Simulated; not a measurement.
# Se_i (6-fold void) in CdSe (P6_3mc), charge −2

How does the lattice of CdSe (P6_3mc) respond to Se_i (6-fold void) at charge −2, and which states lie at the filling edge? The model is a cell of 72 host atoms with 1 Se put in.

Program: an electronic-structure code. Level of theory: plane-wave PAW DFT, r2SCAN and PBEsol; relaxation and single points of a defect supercell at fixed charge in a uniform background. Results are calculated unless marked as measured.

This is a report of a sequence of runs, with most program output left out.

## Step 1: The structure

The cell holds 73 atoms: 36 Cd and 37 Se. Cell: a = 13.023 Å, b = 13.023 Å, c = 14.159 Å, α = 90.0°, β = 90.0°, γ = 120.0°. It derives from CdSe (space group P6_3mc). Nearest the centre at fractional (0.667, 0.667, 0.344): Se73 at 0.00 Å, Cd66 at 2.84 Å, Se68 at 2.84 Å, Se44 at 2.84 Å, Cd42 at 2.84 Å, Cd34 at 2.84 Å, Se36 at 2.84 Å, Se67 at 3.34 Å. The cell carries charge −2.

Screening for the image-charge correction: ε∞ = (8.02, 8.02, 8.09), ε0 = (11.43, 11.43, 12.09), computed on the host (DFPT, PBEsol, on the r2SCAN cell), and a cell off the functional's own equilibrium shifts the ionic part.

The cell's shortest repeat is 13.0 Å.

## Step 2: Geometry, r2SCAN

Random displacements of about 0.05 Å break the site symmetry at the start, so that the relaxation can reach a distorted minimum if there is one. Forces are taken at one point at (¼, ¼, ¼). The cell holds 2 electrons more than the neutral one, with a uniform background that keeps it neutral on the whole.

qm2.relax/input.yaml

```yaml
crystal:
  lattice:
    - [4.34089839, 0.0, 0.0]
    - [-2.17044919, 3.75932828, 0.0]
    - [0.0, 0.0, 7.07966347]
  atoms:
    - { symbol: Cd, position: [0.33333333, 0.66666667, 5.722e-05] }
    - { symbol: Cd, position: [0.66666667, 0.33333333, 0.50005722] }
    - { symbol: Se, position: [0.33333333, 0.66666667, 0.37594278] }
    - { symbol: Se, position: [0.66666667, 0.33333333, 0.87594278] }
  supercell: [3, 3, 2]
  defects:
    - { interstitial: { symbol: Se, position: [0.666667, 0.666667, 0.344] } }
total_charge: -2
basis:
  ecutwfc: 500
  xc_grid: 2
hamiltonian:
  xc: r2scan
  pseudopotentials: { kind: paw, paw: { folder: soft_1 } }
kpoints:
  mp_grid: { grid: [1, 1, 1], shift: [0.25, 0.25, 0.25] }
scf:
  occupations: { method: fixed }
  max_iter: 80
output:
  forces: true
  charged_corrections:
    epsilon: [8.02, 8.02, 8.09]
    static_epsilon: [11.43, 11.43, 12.09]
relax:
  f_tol: 0.02
  max_steps: 80
  random_displacement: { amplitude: 0.05, seed: 6053 }
checkpoint:
  write: "../qm2.relax.run"
  compress: false
  write_wavefunctions: true
  write_every: 100000
```

Started as:

```console
dft run input.yaml --threads 32 --pin off --max-ram 56524MiB --backend cuda --events-out ev --progress --plain --runs-dir out --max-vram 78GiB
```

Elapsed: 22 s, on 1 × NVIDIA GB200 with 32 threads of Arm Neoverse V2, shared host; peak memory 3.9 GiB; 45 s of CPU time.

The steps of the relaxation:

```csv
step,energy less that of the first step (eV),largest force component (eV/Å)
1,0.0000,1.5827
2,-1.5396,0.4942
3,-2.2175,0.4156
4,-2.3883,0.3795
5,-2.4105,0.0535
6,-2.4105,0.0539
7,-2.4120,0.0416
8,-2.4140,0.0263
9,-2.4143,0.0062
```

The atoms that moved most (Å, from the sites as typed, ahead of the random displacement, the mean shift of all atoms taken out):

| atom | dx | dy | dz | length |
| --- | --- | --- | --- | --- |
| Se44 | -0.334 | 0.201 | 0.206 | 0.442 |
| Se36 | 0.021 | -0.337 | 0.202 | 0.393 |
| Se68 | 0.298 | 0.141 | 0.200 | 0.386 |
| Cd45 | -0.225 | 0.132 | 0.232 | 0.349 |
| Cd37 | 0.184 | 0.130 | -0.212 | 0.309 |
| Cd29 | -0.003 | -0.212 | 0.220 | 0.305 |
| Cd69 | -0.015 | -0.215 | -0.208 | 0.299 |
| Cd21 | 0.178 | 0.103 | 0.216 | 0.299 |

The largest force component ends at 0.0062 eV/Å, within the tolerance of 0.02 eV/Å. The energy fell by 2.41 eV, counted from the randomly displaced start.

Neighbours of Se73 at the end:

| atom | distance (Å) |
| --- | --- |
| Cd42 | 2.649 |
| Cd34 | 2.678 |
| Cd66 | 2.680 |
| Cd37 | 2.995 |
| Cd69 | 3.010 |
| Cd61 | 3.157 |
| Se44 | 3.220 |
| Se68 | 3.239 |
| Se36 | 3.241 |

## Step 3: Single point on the relaxed structure

Defect states can disperse in a cell of this size, so the energy is taken again at a 2×2×2 shifted mesh, on the relaxed structure. This run also reports how far each state near the gap is spread.

The sampling is now a 2×2×2 shifted mesh.

qm2.point/input.yaml

```yaml
crystal:
  checkpoint: "../qm2.relax.run"
  host: checkpoint
total_charge: -2
basis:
  ecutwfc: 500
  xc_grid: 2
hamiltonian:
  xc: r2scan
  pseudopotentials: { kind: paw, paw: { folder: soft_1 } }
kpoints:
  mp_grid: { grid: [2, 2, 2], shift: [0.5, 0.5, 0.5] }
scf:
  occupations: { method: fermi_dirac, width: 0.01 }
  max_iter: 80
output:
  forces: true
  eigenvalues: true
  charged_corrections:
    epsilon: [8.02, 8.02, 8.09]
    static_epsilon: [11.43, 11.43, 12.09]
    defect_position: [0.666667, 0.666667, 0.344]
  eigenstates: { localisation: true }
  populations: true
  band_densities: [{ bands: [v1, v1] }, { bands: [c1, c1] }]
  write_density: true
  write_potential: true
  volumetric_format: npy
  elf: true
checkpoint:
  read: "../qm2.relax.run"
  write: "../qm2.point.run"
  compress: false
  write_wavefunctions: false
  write_every: 100000
```

The job ended after 11 s (1 × NVIDIA GB200 with 32 threads; peak memory 6 GiB).

Under r2SCAN at a 2×2×2 shifted mesh the largest force component on this structure is 0.05 eV/Å.

From eigenstates.tsv, first k-point; energies on the run's zero. The participation number counts the atoms that a state is spread over, of 73; bands count from 0.

| spin | band | energy (eV) | occupation | participation | largest share on | share |
| --- | --- | --- | --- | --- | --- | --- |
| both | 651 | 6.438 | 2.00 | 40.6 | Se44 | 0.07 |
| both | 652 | 6.551 | 2.00 | 40.5 | Se44 | 0.06 |
| both | 653 | 6.603 | 2.00 | 36.0 | Se36 | 0.06 |
| both | 654 | 7.404 | 2.00 | 6.7 | Se73 | 0.35 |
| both | 655 | 7.536 | 2.00 | 6.8 | Se73 | 0.35 |
| both | 656 | 7.607 | 2.00 | 7.1 | Se73 | 0.33 |
| both | 657 | 9.085 | 0.00 | 70.4 | Cd1 | 0.02 |
| both | 658 | 9.614 | 0.00 | 57.5 | Cd9 | 0.03 |
| both | 659 | 9.704 | 0.00 | 60.3 | Cd1 | 0.03 |
| both | 660 | 9.882 | 0.00 | 60.1 | Cd6 | 0.04 |
| both | 661 | 10.025 | 0.00 | 60.8 | Cd54 | 0.03 |

Under r2SCAN at the first k-point of a 2×2×2 shifted mesh, the highest filled state is spread over 7 of 73 atoms, and the lowest empty one, 1.48 eV above it, is spread over 70 of 73 atoms.

## Step 4: Single point, PBEsol

PBEsol on the same structure is run to see how far the result rests on the functional, though not on the errors that semilocal functionals share; the sampling changes too, to one point at (¼, ¼, ¼), so differences hold both changes. This run also reports how far each state near the gap is spread.

The sampling is now one point at (¼, ¼, ¼).

qm2.pbesol/input.yaml

```yaml
crystal:
  checkpoint: "../qm2.relax.run"
  host: checkpoint
total_charge: -2
basis:
  ecutwfc: 420
  xc_grid: 2
hamiltonian:
  xc: pbesol
  pseudopotentials: { kind: paw, paw: { folder: soft_1 }, xc_functional: pbe }
kpoints:
  mp_grid: { grid: [1, 1, 1], shift: [0.25, 0.25, 0.25] }
scf:
  occupations: { method: fermi_dirac, width: 0.01 }
  max_iter: 80
output:
  forces: true
  eigenvalues: true
  charged_corrections:
    epsilon: [8.02, 8.02, 8.09]
    static_epsilon: [11.43, 11.43, 12.09]
    defect_position: [0.666667, 0.666667, 0.344]
  eigenstates: { localisation: true }
  populations: true
  band_densities: [{ bands: [v1, v1] }, { bands: [c1, c1] }]
  write_density: true
  write_potential: true
  volumetric_format: npy
checkpoint:
  write: "../qm2.pbesol.run"
  compress: false
  write_wavefunctions: false
  write_every: 100000
```

Elapsed: 4.4 s, on 1 × NVIDIA GB200 with 32 threads; peak memory 2.2 GiB; 30 s of CPU time.

Under PBEsol at one point at (¼, ¼, ¼) the largest force component on this structure is 0.16 eV/Å, so it isn't at rest in these settings.

Under PBEsol at one point at (¼, ¼, ¼), the highest filled state is spread over 8 of 73 atoms, and the lowest empty one, 1.10 eV above it, is spread over 71 of 73 atoms.

## Step 5: Summary of results

| Quantity | Value |
| --- | --- |
| charge | −2 |
| total moment | none, the run has no spin polarisation |
| energy gained in the first finished relaxation of this state as set up | 2.41 eV, from the start as set up |
| largest displacement from the places given at the start (r2SCAN) | 0.44 Å |
| neighbours of Se73 (r2SCAN) | Cd 2.65, Cd 2.68, Cd 2.68, Cd 3.00, Cd 3.01, Cd 3.16 Å |
| highest filled state at the first k-point (r2SCAN, 2×2×2 shifted mesh) | spread over 7 of 73 atoms |
| lowest empty state at the first k-point (r2SCAN, 2×2×2 shifted mesh) | 1.48 eV above it, spread over 70 of 73 atoms |
| highest filled state at the first k-point (PBEsol, one point at (¼, ¼, ¼)) | spread over 8 of 73 atoms |
| lowest empty state at the first k-point (PBEsol, one point at (¼, ¼, ¼)) | 1.10 eV above it, spread over 71 of 73 atoms |

At charge −2 the cell relaxes by 2.41 eV from its start (a figure that depends in part on that start) in its first finished relaxation; after the last one (r2SCAN) atoms stand up to 0.44 Å from the places given at the start; at the first k-point (r2SCAN, 2×2×2 shifted mesh) the highest filled state is spread over 7 of 73 atoms and the lowest empty one lies 1.48 eV above it. The energy fell by 2.414 eV from the randomly displaced start; against the sites as typed, Se44 ends farthest off, by 0.44 Å, once the mean shift is taken out. Limits (r2SCAN results): r2SCAN makes the gap too small and tends to spread out bound carriers; spin–orbit coupling, which can matter with heavy atoms, is left out.

[Logs are printed without paths, hosts, clocks, repeated set-up lines and the standing remarks that a program may print on its own settings, such as how far it seeks lower states.]

[Hosts, paths, dates, database ids (printed as entryN), source tags and the programs' standing remarks are cut or masked in the printed files.]

[A defect's name tells the site on which it was built; relaxed atoms can leave that site.]

[For some hosts the program warned that the k-mesh of the response run may be too coarse for force constants and the static dielectric constant; such warnings are not shown here.]
